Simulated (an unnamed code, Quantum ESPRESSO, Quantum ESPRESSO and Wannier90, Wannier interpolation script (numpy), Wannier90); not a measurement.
## free-standing triangular Co monolayer, spacing 3.0 A: anomalous Hall and Nernst conductivities from Wannier functions

How large a transverse current does the Berry curvature of free-standing triangular Co monolayer, spacing 3.0 A drive, and how does it follow the filling?

Program: Quantum ESPRESSO and Wannier90. Level of theory: PBE, plane waves, spinors with spin–orbit coupling; Wannier interpolation. Results are calculated unless marked as measured.

This is a report of a sequence of runs, with most program output left out.

**1. The starting structure**

The cell holds 1 atom: 1 Co. Its edges and angles: a = 3.000 Å, b = 3.000 Å, c = 14.000 Å, α = 90.0°, β = 90.0°, γ = 120.0°. model lattice. Vacuum lies along c.

 

**2. Self-consistent run**

Without spin–orbit coupling the anomalous Hall conductivity of a collinear magnet vanishes, so the run uses two-component states. It also sets the energy scale for the windows of the Wannier step. With the coupling on, the direction of the moments lowers the symmetry and decides which components may be finite.

Starting order: parallel moments, majority spin along (0.00, 0.00, 1.00).

scf.in

```
&control
  calculation = 'scf', prefix = 'w', outdir = './tmp', pseudo_dir = './pseudo'
/
&system
  ibrav = 0, nat = 1, ntyp = 1
  ecutwfc = 82
  occupations = 'smearing', smearing = 'fd', degauss = 0.003675
  nbnd = 29
  noncolin = .true., lspinorb = .true.
  starting_magnetization(1) = 0.176, angle1(1) = 0.0000, angle2(1) = 0.0000
/
&electrons
  conv_thr = 1e-09, mixing_beta = 0.2, mixing_mode = 'plain', electron_maxstep = 100
/
CELL_PARAMETERS angstrom
 3.00000000 0.00000000 0.00000000
 -1.50000000 2.59807600 0.00000000
 0.00000000 0.00000000 14.00000000
ATOMIC_SPECIES
 Co 1.0 Co.upf
ATOMIC_POSITIONS crystal
 Co 0.00000000 0.00000000 0.50000000
K_POINTS automatic
 10 10 1 0 0 0
```

Command:

```sh
$ OMP_NUM_THREADS=1 mpirun -n 2 pw.x -nk 2 -in scf.in > scf.out
```

Elapsed: 1.8 min, on 2 MPI ranks of Arm Neoverse V1, shared host; 3.6 min of CPU time.

Numbers from this step:

```yaml
fermi_energy: -2.030 eV
magnetization: 0, 0, 2.14 μB
absolute_magnetization: 2.31 μB
```

Spin moment in the sphere by atom:

```tsv
atom	x (μB)	y (μB)	z (μB)	size
Co1	0.00	0.00	2.20	2.20
```

The run ends ferromagnetic, in the typed pattern.

**3. Reference path**

A path that lies mostly off the mesh serves as the test of the interpolation.

bands.in

```
&control
  calculation = 'bands', prefix = 'w', outdir = './tmp', pseudo_dir = './pseudo', verbosity = 'low'
/
&system
  ibrav = 0, nat = 1, ntyp = 1
  ecutwfc = 82
  occupations = 'smearing', smearing = 'fd', degauss = 0.003675
  nbnd = 29
  noncolin = .true., lspinorb = .true.
  starting_magnetization(1) = 0.176, angle1(1) = 0.0000, angle2(1) = 0.0000
/
&electrons
  conv_thr = 1e-09, mixing_beta = 0.2, mixing_mode = 'plain', electron_maxstep = 100, diago_full_acc = .true.
/
CELL_PARAMETERS angstrom
 3.00000000 0.00000000 0.00000000
 -1.50000000 2.59807600 0.00000000
 0.00000000 0.00000000 14.00000000
ATOMIC_SPECIES
 Co 1.0 Co.upf
ATOMIC_POSITIONS crystal
 Co 0.00000000 0.00000000 0.50000000
K_POINTS crystal_b
4
 0.00000000 0.00000000 0.00000000 10
 0.50000002 -0.00000002 0.00000000 10
 0.33333334 0.33333330 0.00000000 10
 0.00000000 0.00000000 0.00000000 10
```

Command:

```sh
$ OMP_NUM_THREADS=1 mpirun -n 2 pw.x -nk 2 -in bands.in > bands.out
```

It took 1.9 min on 2 MPI ranks; 3.8 min of CPU time.

**4. Non-self-consistent run**

This interface needs every point of a uniform mesh, without symmetry, and many empty states for the outer window.

nscf.in

```
&control
  calculation = 'nscf', prefix = 'w', outdir = './tmp', pseudo_dir = './pseudo', verbosity = 'low'
/
&system
  ibrav = 0, nat = 1, ntyp = 1
  ecutwfc = 82
  occupations = 'smearing', smearing = 'fd', degauss = 0.003675
  nbnd = 89
  noncolin = .true., lspinorb = .true.
  starting_magnetization(1) = 0.176, angle1(1) = 0.0000, angle2(1) = 0.0000
  nosym = .true., noinv = .true.
/
&electrons
  conv_thr = 1e-09, mixing_beta = 0.2, mixing_mode = 'plain', electron_maxstep = 100, diago_full_acc = .true.
/
CELL_PARAMETERS angstrom
 3.00000000 0.00000000 0.00000000
 -1.50000000 2.59807600 0.00000000
 0.00000000 0.00000000 14.00000000
ATOMIC_SPECIES
 Co 1.0 Co.upf
ATOMIC_POSITIONS crystal
 Co 0.00000000 0.00000000 0.50000000
K_POINTS crystal
25
 0.0000000000 0.0000000000 0.0000000000 0.04000000
 0.0000000000 0.2000000000 0.0000000000 0.04000000
 0.0000000000 0.4000000000 0.0000000000 0.04000000
 ... (the rest of the uniform mesh)
```

Command:

```sh
$ OMP_NUM_THREADS=1 mpirun -n 2 pw.x -nk 2 -in nscf.in > nscf.out
```

It took 6.6 min on 2 MPI ranks.

**5. The interface to Wannier90**

Overlaps between neighbouring points give spreads and the position operator; the spin matrices serve the spin current.

pw2wan.in

```
&inputpp
  outdir = './tmp', prefix = 'w', seedname = 'w'
  write_mmn = .true., write_amn = .true., write_spn = .true., spn_formatted = .true.
/
```

Command:

```sh
$ OMP_NUM_THREADS=1 mpirun -n 2 pw2wannier90.x -in pw2wan.in > pw2wannier90.out
```

The job ended after 65 s (2 MPI ranks; 2.2 min of CPU time).

**6. Subspace and localisation**

Wannier90 first disentangles the subspace, then fixes the gauge.

w.win

```
num_wann = 18
num_bands = 81
exclude_bands = 1-8
dis_win_max = 25.59
dis_froz_max = 0.97
dis_num_iter = 200
dis_conv_tol = 1e-7
dis_mix_ratio = 0.8
num_iter = 200
conv_tol = 1e-6
conv_window = 4
num_print_cycles = 50
guiding_centres = true
spinors = true
spn_formatted = true
write_u_matrices = true
begin projections
f=0.000000,0.000000,0.500000:s;p;d
end projections
begin unit_cell_cart
ang
 3.00000000 0.00000000 0.00000000
 -1.50000000 2.59807600 0.00000000
 0.00000000 0.00000000 14.00000000
end unit_cell_cart
begin atoms_frac
Co 0.00000000 0.00000000 0.50000000
end atoms_frac
mp_grid = 5 5 1
begin kpoints
 0.0000000000 0.0000000000 0.0000000000
 0.0000000000 0.2000000000 0.0000000000
 0.0000000000 0.4000000000 0.0000000000
 ... (the rest of the uniform mesh)
end kpoints
```

Command:

```sh
$ OMP_NUM_THREADS=1 mpirun -n 2 wannier90.x w > wannier90.out
```

Read from the output:

* gauge-invariant spread: 14.37 Å²
* diagonal spread: 0.01857 Å²
* off-diagonal spread: 4.147 Å²
* total spread: 18.53 Å²

**7. Check of the interpolation**

Before any sum the model is held against the path.

w.win

```
(the same file with)
geninterp = true
```

Command:

```sh
$ OMP_NUM_THREADS=1 postw90.x w > geninterp.out
```

Wannier model against the run's bands. Electronic bands along the path, in eV, zero at the Fermi level; # counts the bands kept:

```tsv
point	#6	#7	#8	#9	#10	#11	#12	#13
Γ	-2.02	-1.94	-0.37	-0.25	-0.11	0.29	0.37	1.11
halfway	-2.02	-1.86	-0.43	-0.36	-0.12	0.26	0.26	3.27
M	-1.32	-0.63	0.11	0.17	0.72	1.71	1.72	3.08
halfway	-1.02	-0.54	0.01	0.06	0.13	2.41	2.82	3.44
K	-0.59	-0.48	-0.35	-0.27	0.14	4.46	4.70	4.76
halfway	-2.08	-1.35	-0.53	-0.40	-0.07	0.18	0.48	4.39
Γ	-2.02	-1.94	-0.37	-0.25	-0.11	0.29	0.37	1.11
```

The same for DFT:

```tsv
point	#6	#7	#8	#9	#10	#11	#12	#13
Γ	-2.02	-1.94	-0.37	-0.25	-0.11	0.29	0.37	1.11
M	-1.32	-0.64	0.12	0.17	0.73	1.56	1.62	2.93
K	-0.55	-0.45	-0.34	-0.27	0.14	4.26	4.30	4.35
Γ	-2.02	-1.94	-0.37	-0.25	-0.11	0.29	0.37	1.11
```

Read from the output:

| Item | Value |
| --- | --- |
| miss along the path near the Fermi energy, r.m.s. | 0.0262 eV |
| miss along the path near the Fermi energy, largest | 0.2474 eV |

**8. Hall conductivity by postw90**

postw90 sums the same curvature point by point at zero temperature, here on a coarse mesh as a check of size and sign.

w.win

```
(the same file with)
berry = true
berry_task = ahc
berry_kmesh = 60 60 1
berry_curv_adpt_kmesh = 5
berry_curv_adpt_kmesh_thresh = 200
fermi_energy_min = -3.0295
fermi_energy_max = -1.0295
fermi_energy_step = 0.1
```

Command:

```sh
$ OMP_NUM_THREADS=1 mpirun -n 2 postw90.x w > ahc.out
```

T = 0 K, mesh [60, 60, 1]. The anomalous Hall conductivity, xy by shift of the Fermi energy, zero at the Fermi energy typed for the model:

```tsv
shift of the Fermi energy (eV)	anomalous Hall conductivity, xy (e²/h)
-1.000	-0.37
-0.900	-0.491
-0.800	-0.862
-0.700	-2.41
-0.600	-0.718
-0.500	0.218
-0.400	-0.476
-0.300	-2.53
-0.200	-1.16
-0.100	-0.827
0.000	-0.243
0.100	0.427
0.200	0.593
0.300	0.929
0.400	0.212
0.500	0.65
0.600	0.691
0.700	1.77
0.800	0.638
0.900	0.341
1.000	0.235
```

The scan is centred on the Fermi energy typed for the model. At zero temperature and on this coarse mesh it is a rough check: at zero shift it gives -0.243 against -0.561 from the script's dense sum.

**9. Interpolation on dense meshes**

Now the model is summed over the zone. Several meshes show the convergence; the finer ones use the symmetry of the state to skip equivalent points.

A script takes Wannier90's subspace and gauge as they are, with no iterations of its own, and reads the exact spin matrices. Pairs of states closer than 0.02 eV are damped in the spin and orbital sums (the key broadening serves the optics alone). Meshes are rounded to multiples of the Wannier mesh, and the results are averaged over the point group, which imposes its zeros and equalities. The key l_leaves_out drops the listed p shells from the orbital operator. The cell holds 14.0 Å along the normal, vacuum included. Logs give S/cm of that cell; tables and results give the sheet's conductance, and components with a current or field along the normal have no meaning. The axis is that of the majority spin, which the programs print as a positive magnetization.

berry.in

```
seed = w
model = wannier90
reduce_mesh = true
fermi_energy = -2.02954
temperature = 300
threads = 2
electrons = 9
moments = -0.000 -0.000 2.205
meshes = 65 65 1  135 135 1  200 200 1
outer_window = -6.46 25.59
frozen_window = -6.46 0.97
l_leaves_out = 2  # p shells of the metals
broadening = 0.2
plane = -0.5 -0.5 -0.0  1 0 0  0 1 0
plane_points = 61
node_window = 0.2
node_mesh = 14
```

Command:

```sh
$ python berry.py berry.in
```

Wall time 6.8 s (2 threads); peak memory 0.16 GiB.

The model follows the run's bands within 1.5 eV of the Fermi energy to 26 meV r.m.s. and 247 meV at worst, inside the 50 and 400 meV that were set as limits.

On the meshes from coarse to fine the Hall conductance at 300 K reads -0.368, -0.520 and -0.561 e²/h. The last step changes it by about 7 %.

On the meshes from coarse to fine the spin Hall component z:xy at 300 K reads -0.113, -0.145 and -0.142 (hbar/e) e²/h. The last step changes it by about 2 %.

T = 300 K, mesh [200, 200, 1]. Table of anomalous Hall conductivity, xy by shift of the Fermi energy, zero at the neutral filling:

shift of the Fermi energy (eV), anomalous Hall conductivity, xy (e²/h) and a bar from the least value:
```
    -1.50      -0.37 ###############
    -1.40      -0.30 ################
    -1.35      -0.28 ################
    -1.25      -0.27 ################
    -1.20      -0.27 ################
    -1.10      -0.30 ################
    -1.00      -0.38 ###############
    -0.95      -0.46 ###############
    -0.85      -0.83 ############
    -0.75      -2.04 ##
    -0.70      -2.35 
    -0.60      -0.15 #################
    -0.55       0.47 ######################
    -0.45      -0.28 ################
    -0.35      -1.25 #########
    -0.30      -1.62 ######
    -0.20      -1.10 ##########
    -0.10      -0.69 #############
    -0.05      -0.50 ##############
     0.00      -0.56 ##############
     0.05      -0.39 ###############
     0.10       0.57 #######################
     0.20       0.88 #########################
     0.30       0.68 #######################
     0.35       0.42 #####################
     0.45       0.43 ######################
     0.55       0.99 ##########################
     0.60       1.53 ##############################
     0.70       1.53 ##############################
     0.75       1.01 ##########################
     0.85       0.47 ######################
     0.95       0.28 ####################
     1.00       0.23 ####################
     1.10       0.16 ###################
     1.20       0.13 ###################
     1.25       0.11 ###################
     1.35       0.09 ###################
     1.40       0.08 ###################
     1.50       0.07 ###################
```

T = 300 K, mesh [200, 200, 1]. The spin Hall conductivity, z:xy by shift of the Fermi energy, zero at the neutral filling:

```tsv
shift of the Fermi energy (eV)	spin Hall conductivity, z:xy ((hbar/e) e²/h)
-1.50	0.133
-1.40	0.08
-1.30	0.039
-1.20	0.003
-1.10	-0.037
-1.00	-0.096
-0.90	-0.215
-0.80	-0.575
-0.65	-0.758
-0.55	-0.024
-0.45	-0.09
-0.35	-0.528
-0.25	-0.602
-0.15	-0.415
-0.05	-0.19
0.00	-0.142
0.05	-0.078
0.15	0.107
0.25	0.34
0.35	0.218
0.45	0.231
0.55	0.505
0.65	0.923
0.80	0.34
0.90	0.188
1.00	0.126
1.10	0.093
1.20	0.074
1.30	0.061
1.40	0.051
1.50	0.043
```

Sign(Ω) log10(1 + |Ω|/Å²), Ω along z of the filled states over k along [1.0, 0.0, 0.0] and k along [0.0, 1.0, 0.0].

Ten even steps from '0' (-0.39) to '9' (0.53), each cell a mean:
```
445544444545554445533343425544
455584556554755545551333323555
555582445544465555530233331155
465723455555443366432333333324
454334555555555443444433333334
455445567766666655455543333334
455555667888888766555554321134
455555668962334787655555423334
554455667824444237765544365555
555445678724444443686654395544
455534568944444444278765355544
445553567872444444449865435554
445593456686344444427876544555
555563445567732444428866554455
433324555556787433269866555554
431123455555667888888766555554
433333345554556666667765544554
433333333444344555555555433454
423333333334663344555554327564
551133332035555564445544285555
555323333155545557455655485554
445524343335544455545444445544
```
Columns: k along [1.0, 0.0, 0.0] from -0.5 to 0.5; rows upwards: k along [0.0, 1.0, 0.0] from -0.5 to 0.5.

**10. Spin Hall conductivity by postw90**

postw90 gives one component by its own formula, as a check of size and sign.

w.win

```
(the same file with)
berry = true
berry_task = shc
shc_method = qiao
berry_kmesh = 60 60 1
shc_alpha = 1
shc_beta = 2
shc_gamma = 3
kubo_adpt_smr = false
kubo_smr_fixed_en_width = 0.05
fermi_energy_min = -3.0295
fermi_energy_max = -1.0295
fermi_energy_step = 0.1
```

Command:

```sh
$ OMP_NUM_THREADS=1 mpirun -n 2 postw90.x w > shc.out
```

T = 0 K, mesh [60, 60, 1]. Table of spin Hall conductivity, z:xy by shift of the Fermi energy, zero at the Fermi energy typed for the model:

```tsv
shift of the Fermi energy (eV)	spin Hall conductivity, z:xy ((hbar/e) e²/h)
-1.000	-0.092
-0.900	-0.166
-0.800	-0.357
-0.700	-1.17
-0.600	-0.355
-0.500	0.079
-0.400	-0.192
-0.300	-0.697
-0.200	-0.516
-0.100	-0.368
0.000	-0.085
0.100	0.084
0.200	0.224
0.300	0.394
0.400	0.117
0.500	0.328
0.600	0.348
0.700	1.91
0.800	0.322
0.900	0.176
1.000	0.123
```

The scan is centred on the Fermi energy typed for the model. At zero temperature and on this coarse mesh it is a rough check: at zero shift it gives -0.085 against -0.142 from the script's dense sum.

**11. What came out**

```
state                                                     : ferromagnetic
anomalous Hall conductivity at 300 K, σ_xy                : -0.561 e²/h
anomalous Nernst conductivity at 300 K                    : 0.13 nA/K, in doubt
spin Hall conductivity z:xy (spin:current,field) at 300 K : -0.142 (hbar/e) e²/h
Wannier functions                                         : 18, miss along the path 26 meV r.m.s. near the Fermi energy
```

In words: At 300 K the intrinsic Hall conductivity of the sheet is -0.561 e²/h (in doubt, see below). The spin Hall conductivity z:xy is -0.142 (hbar/e) e²/h. In doubt: the Hall value (on a common mesh the model from a second program gives -0.169 against -0.561 for one component) and the Nernst value (not converged in the mesh). A shift of the Fermi energy by ±0.1 eV moves the largest component between -0.692 and 0.567 e²/h, so doping, disorder or another functional can change it much. The curvature on the map reaches about 23 Å². In the results only the spin Hall component with the spin along the moments is given; where spin–orbit splittings are small, it also hangs on the damping of close pairs (0.02 eV here). Only the intrinsic part is computed; wherever there are carriers, scattering adds side-jump and skew parts of either sign. The typed magnetic state was kept; it was not shown to be the lowest, and a real sample may order otherwise. The atoms were not relaxed.

[Logs and program files are shortened in this print: banners, set-up blocks, solver, clock and traceback lines can be left out without a mark of their own.]

[Logs are printed without paths, hosts, clocks, repeated set-up lines and the standing remarks that a program may print on its own settings, such as how far it seeks lower states.]

[Hosts, paths, dates, database ids (printed as entryN), source tags and the programs' standing remarks are cut or masked in the printed files.]

[Where a cell is said to come from a database of computed structures, the database is the Materials Project.]

[Lattice constants of own cells that a recipe calls measured were typed without a cited source.]

[This study's Quantum ESPRESSO runs used version 7.5.]
